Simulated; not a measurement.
# The F-CC-F chair bilayer (AA) between two gates, part 3 of 3

Aim: screening and gap of the neutral F-CC-F chair bilayer (AA) between oppositely charged gates.

Plane-wave DFT, PBE-D3(BJ), built-in PAW.

So far, gap on the k-mesh (eV): step 2 (relaxation) 3.09; step 3 (gated layer, displacement field 0) 3.09; step 4 (gated layer, displacement field 0.543 V/nm) 3.01; step 5 (gated layer, displacement field 1.09 V/nm) 2.90; step 6 (gated layer, displacement field 2.17 V/nm) 2.65.

**7. Gated layer, displacement field 4.34 V/nm**

Contents of input.yaml:

```yaml
crystal:
  lattice:
    - [2.5978512806, 0.0, 0.0]
    - [-1.2989256403, 2.2498052042, 0.0]
    - [0.0, 0.0, 48.1736483173]
  atoms:
    - { symbol: F, position: [0.6666666667, 0.3333333333, 0.4047856179] }
    - { symbol: C, position: [0.6666666667, 0.3333333333, 0.4332542993] }
    - { symbol: C, position: [0.3333333333, 0.6666666667, 0.443470642] }
    - { symbol: F, position: [0.3333333333, 0.6666666667, 0.4719329847] }
    - { symbol: F, position: [0.6666666667, 0.3333333333, 0.5280670153] }
    - { symbol: C, position: [0.6666666667, 0.3333333333, 0.556529358] }
    - { symbol: C, position: [0.3333333333, 0.6666666667, 0.5667457007] }
    - { symbol: F, position: [0.3333333333, 0.6666666667, 0.5952143821] }
  periodic: [true, true, false]
  symmetry: { detect: true }
kpoints:
  mp_grid: { grid: [36, 36, 1] }
  band_path:
    path: [[0, 0, 0], [0.5, 0, 0], [0.33333333, 0.33333333, 0], [0, 0, 0]]
    npoints: 16
hamiltonian:
  xc: pbe
  dispersion: d3bj
scf:
  occupations: { method: fermi_dirac, width: 0.02585 }
  convergence: { dr2_threshold: 1.0e-10 }
output:
  forces: true
  eigenvalues: true
  dos: { projected: true, e_range: [-3, 3], de: 0.01 }
  write_potential: true
  write_density: true
  volumetric_format: npy
  elf: true
external_charges:
  - { charge: 0, barrier: 10, axis: 3, height: 31.674, sigma: 0.25 }
  - { charge: -0.014027, axis: 3, height: 33.174, sigma: 0.5 }
  - { charge: 0, barrier: 10, axis: 3, height: 16.5, sigma: 0.25 }
  - { charge: 0.014027, axis: 3, height: 15.0, sigma: 0.5 }
```

The run is started by

```bash
dft run input.yaml --threads 4 --pin off --max-ram 6144MiB --backend cpu --events-out ev --progress --plain --runs-dir out
```

Numbers of over 12 decimals in the logs are rounded to 6 here.

Log:

```text
[...]
Crystal: 8 atoms, lattice volume = 281.559 Å³
Basis set: ecut = 420 eV, 5651 PW (Γ), exchange–correlation on 36×36×648 points (8 copies of the dense FFT grid, shifted against one another)
Bands: 30, of which v1, the nominal top of the filled ones, is band 22 counted from 1 (21 counted from 0)
Symmetry: 6 space group operations
k-points: 127 of 1296 (time reversal used)
[...]
--- Band table (eV; the first three rows and the last of 127) ---
  k-point 0: bands = [... 18 lower, -8.2365, -8.2365, -7.1507, -7.1507, -5.0312, -3.9029, -0.8338, -0.8338, ... 4 higher]
  k-point 1: bands = [... 18 lower, -8.2941, -8.2565, -7.2083, -7.1707, -4.9837, -3.8552, -0.8256, -0.7806, ... 4 higher]
  k-point 2: bands = [... 18 lower, -8.4563, -8.3138, -7.3704, -7.2280, -4.8523, -3.7232, -0.8041, -0.6243, ... 4 higher]
  k-point 126: bands = [... 18 lower, -11.2342, -10.9307, -10.7108, -10.1465, 0.6536, 0.7743, 1.7386, 1.8619, ... 4 higher]
[key lines of the parts left out:]
SCF converged after 13 iterations
Free energy (F): -4233.235697 eV
Fermi energy:    -6.075863 eV
```

Run time: 53 s. Hardware: 4 threads of Arm Neoverse V1, shared host; peak memory 1.1 GiB.

Running mean over a fixed 2.5 Å (it still follows the layers) of the planar mean; beyond a gate it holds the 10 eV model barrier. Table of electron's electrostatic potential energy less the Fermi level by z:

z (Å), electron's electrostatic potential energy less the Fermi level (eV) and a bar from the least value:
```
        4       13.6 #########################
        6       13.6 #########################
        8       13.6 #########################
       10       13.6 #########################
       12       13.6 #########################
       14       13.6 #########################
       16       11.1 ######################
       18        3.9 ###############
       20       -8.1 ##
       22      -10.0 
       24        2.5 #############
       26       -7.6 ##
       28       -8.4 ##
       30        5.3 ################
       32       14.3 ##########################
       34       18.5 ##############################
       36       18.5 ##############################
       38       18.5 ##############################
       40       18.5 ##############################
       42       18.5 ##############################
       44       18.5 ##############################
```

The gap, the smaller of path and mesh, is 2.119 eV.

**8. The series together**

This step: plane-wave DFT, PBE-D3(BJ), built-in PAW; response to a displacement field between two gates.

The potential behind each gate is read from every run and counted from the uncharged case.

Numbers from this step:

- electrostatic distance between the gates: 11.28 Å
- geometric distance between the gates: 18.17 Å

Electron's potential behind the upper gate less behind the lower, less the value without field. Table of step of the electron's potential energy between the gates by displacement field D/eps0:

```csv
displacement field D/eps0 (V/nm),step of the electron's potential energy between the gates (eV)
0.00,0
0.54,0.613
1.09,1.23
2.17,2.45
4.34,4.90
```

The smaller of the gaps on the path and on the k-mesh, counted as 0 under 0.03 eV. The gap by displacement field D/eps0:

```csv
displacement field D/eps0 (V/nm),gap (eV)
0.00,3.09
0.54,3.01
1.09,2.90
2.17,2.65
4.34,2.12
```

By hand: 4.34 V/nm over the 18.17 Å between the sheets would give 7.89 V in vacuum; the run has 4.90 V, as over 11.28 Å.

**9. The same run with other settings**

This step: plane-wave DFT, PBE-D3(BJ), built-in PAW.

An input spoilt on purpose, to show how the run answers: it repeats the earlier run at 0.543 V/nm with kpoints.mp_grid.kspacing to 0.3, and scf.max_iter set to 60.

input.yaml, the sections that differ from step 7:

```yaml
kpoints:
  mp_grid: { grid: [36, 36, 1], kspacing: 0.3 }
  band_path:
    path: [[0, 0, 0], [0.5, 0, 0], [0.33333333, 0.33333333, 0], [0, 0, 0]]
    npoints: 16
scf:
  occupations: { method: fermi_dirac, width: 0.02585 }
  convergence: { dr2_threshold: 1.0e-10 }
  max_iter: 60
output:
  forces: true
  eigenvalues: true
  write_potential: true
  write_density: true
  volumetric_format: npy
external_charges:
  - { charge: 0, barrier: 10, axis: 3, height: 31.674, sigma: 0.25 }
  - { charge: -0.001753, axis: 3, height: 33.174, sigma: 0.5 }
  - { charge: 0, barrier: 10, axis: 3, height: 16.5, sigma: 0.25 }
  - { charge: 0.001753, axis: 3, height: 15.0, sigma: 0.5 }
# crystal, hamiltonian: as in step 7
```

Log:

```text
Error: invalid value for `kpoints.mp_grid.kspacing`: mutually exclusive with `grid` — set one or the other
```

It took 0.03 s on 4 threads; peak memory 0.07 GiB.

The input was rejected at the start.

The program's message: “Error: invalid value for `kpoints.mp_grid.kspacing`: mutually exclusive with `grid` — set one or the other”

The fault put into the input: a mesh and a spacing both set.

**10. The same run with other settings**

Another changed input: it repeats the earlier run at 0.543 V/nm with scf.initial_density.chi_scale to 0.3 and basis.ecutwfc to 250 eV.

Changes to input.yaml since step 9:

```diff
@@ -17,3 +17,3 @@
 kpoints:
-  mp_grid: { grid: [36, 36, 1], kspacing: 0.3 }
+  mp_grid: { grid: [36, 36, 1] }
   band_path:
@@ -27,3 +27,3 @@
   convergence: { dr2_threshold: 1.0e-10 }
-  max_iter: 60
+  initial_density: { chi_scale: 0.3 }
 output:
@@ -39 +39,3 @@
   - { charge: 0.001753, axis: 3, height: 15.0, sigma: 0.5 }
+basis:
+  ecutwfc: "250 eV"
```

Log:

```text
Warning: basis.ecutwfc = 250 eV is below the records' recommended 420 eV, and the density's cutoff is lower with it unless basis.ecutrho_ratio is high enough to keep the records' density cutoff: compare with a run at a higher cutoff
[...]
Crystal: 8 atoms, lattice volume = 281.559 Å³
Basis set: ecut = 250 eV, 2567 PW (Γ), exchange–correlation on 30×30×500 points (8 copies of the dense FFT grid, shifted against one another)
Bands: 30, of which v1, the nominal top of the filled ones, is band 22 counted from 1 (21 counted from 0)
Symmetry: 6 space group operations
k-points: 127 of 1296 (time reversal used)
[...]
SCF iter   1: F=—  HF=-4369.117805 eV  |F-HF|=—  |Δ(HF+E_count)|=         —  Δρ=4.90e-1  dr2=1.31e3  ethr=3.10e-3  ⟨swp⟩=21.9  Hψ=50805  notcnv=0  defer=1
[...]
SCF iter  26: F=-4219.659331 eV  HF=-4219.659331 eV  |F-HF|=9.03e-10  |Δ(HF+E_count)|=   2.81e-9  Δρ=1.36e-7  dr2=2.18e-11  ethr=1.00e-12  ⟨swp⟩=42.5  Hψ=67161  notcnv=0
SCF 1 converged in 26 iterations: F = -4219.659331 eV  dr2 = 2.18e-11
[...]
SCF converged after 26 iterations
Free energy (F): -4219.659331 eV
[...]
Internal energy: -4219.659331 eV  (E = F + TS)
E sigma→0 (E₀):  -4219.659331 eV
Fermi energy:    -6.568584 eV
[...]
--- Forces (eV/Å), atoms and charges each counted from 1 ---
  atom   1  F     -0.00000000     0.00000000    -1.17430336
  atom   2  C      0.00000000    -0.00000000     0.69783788
  atom   3  C      0.00000000     0.00000000    -0.67973394
  atom   4  F      0.00000000    -0.00000000     1.12324232
  atom   5  F     -0.00000000     0.00000000    -1.15814674
  atom   6  C      0.00000000    -0.00000000     0.71459159
  atom   7  C      0.00000000     0.00000000    -0.66271508
  atom   8  F      0.00000000    -0.00000000     1.13937435
  external charge   1     0.00000000     0.00000000     0.00298743
  external charge   2     0.00000000     0.00000000    -0.00010605
  external charge   3     0.00000000     0.00000000    -0.00301954
  external charge   4     0.00000000     0.00000000    -0.00001018
  max |Σ_I F_I| component, the external charges' with the atoms': 1.31e-6 eV/Å
--- Band table (eV; the first three rows and the last of 127) ---
  k-point 0: bands = [... 18 lower, -8.2615, -8.2615, -8.1126, -8.1126, -5.0479, -4.7729, -0.5957, -0.5957, ... 4 higher]
  k-point 1: bands = [... 18 lower, -8.3287, -8.2863, -8.1835, -8.1409, -5.0040, -4.7255, -0.5903, -0.5444, ... 4 higher]
  k-point 2: bands = [... 18 lower, -8.4755, -8.3366, -8.3325, -8.1920, -4.8718, -4.5893, -0.5613, -0.4240, ... 4 higher]
  k-point 126: bands = [... 18 lower, -11.7096, -11.6715, -11.1726, -11.0131, 0.8078, 0.8137, 0.9438, 0.9682, ... 4 higher]
```

It took 92 s on 4 threads; peak memory 0.63 GiB.

```csv
quantity,this run,earlier run,difference
gap along the path (eV),3.065,3.011,0.054
smallest direct gap along the path (eV),3.065,3.011,0.054
gap on the k-mesh (eV),3.065,3.011,0.054
"potential beyond the upper barrier and gate, less the barrier, from the Fermi level (eV)",6.792,6.411,0.38
```

What moves beyond 0.01 in its unit (for the dipole 0.5 % and 5e-5 e·Å): potential beyond the upper barrier and gate, less the barrier, from the Fermi level (+0.38 eV), gap along the path (+0.0535 eV), smallest direct gap along the path (+0.0535 eV) and gap on the k-mesh (+0.0535 eV).

The change shows in the results, which are not taken further.

**11. Results**

| Quantity | Value |
| --- | --- |
| gap with uncharged gates | 3.09 eV |
| electrostatic distance between the gates | 11.3 Å |
| geometric distance between the gates | 18.2 Å |
| gap at 4.34 V/nm | 2.12 eV |

In words: The gap goes from 3.09 to 2.12 eV at 4.3 V/nm. The layers screen the field: the voltage is that of a vacuum gap 6.9 Å narrower than the real distance. The gates are charged sheets behind model barriers, not atoms. Gaps are the smaller of those on the path and on the mesh; band edges between these points would make them smaller still.

[Logs are printed without paths, hosts, clocks, repeated set-up lines and the standing remarks that a program may print on its own settings, such as how far it seeks lower states.]

[Hosts, paths, dates, database ids (printed as entryN), source tags and the programs' standing remarks are cut or masked in the printed files.]

[Maps of the electrostatic potential energy from the program leave out the sawtooth potential of an applied field or a dipole correction, so their vacuum need not be flat; planar profiles and work functions include it.]
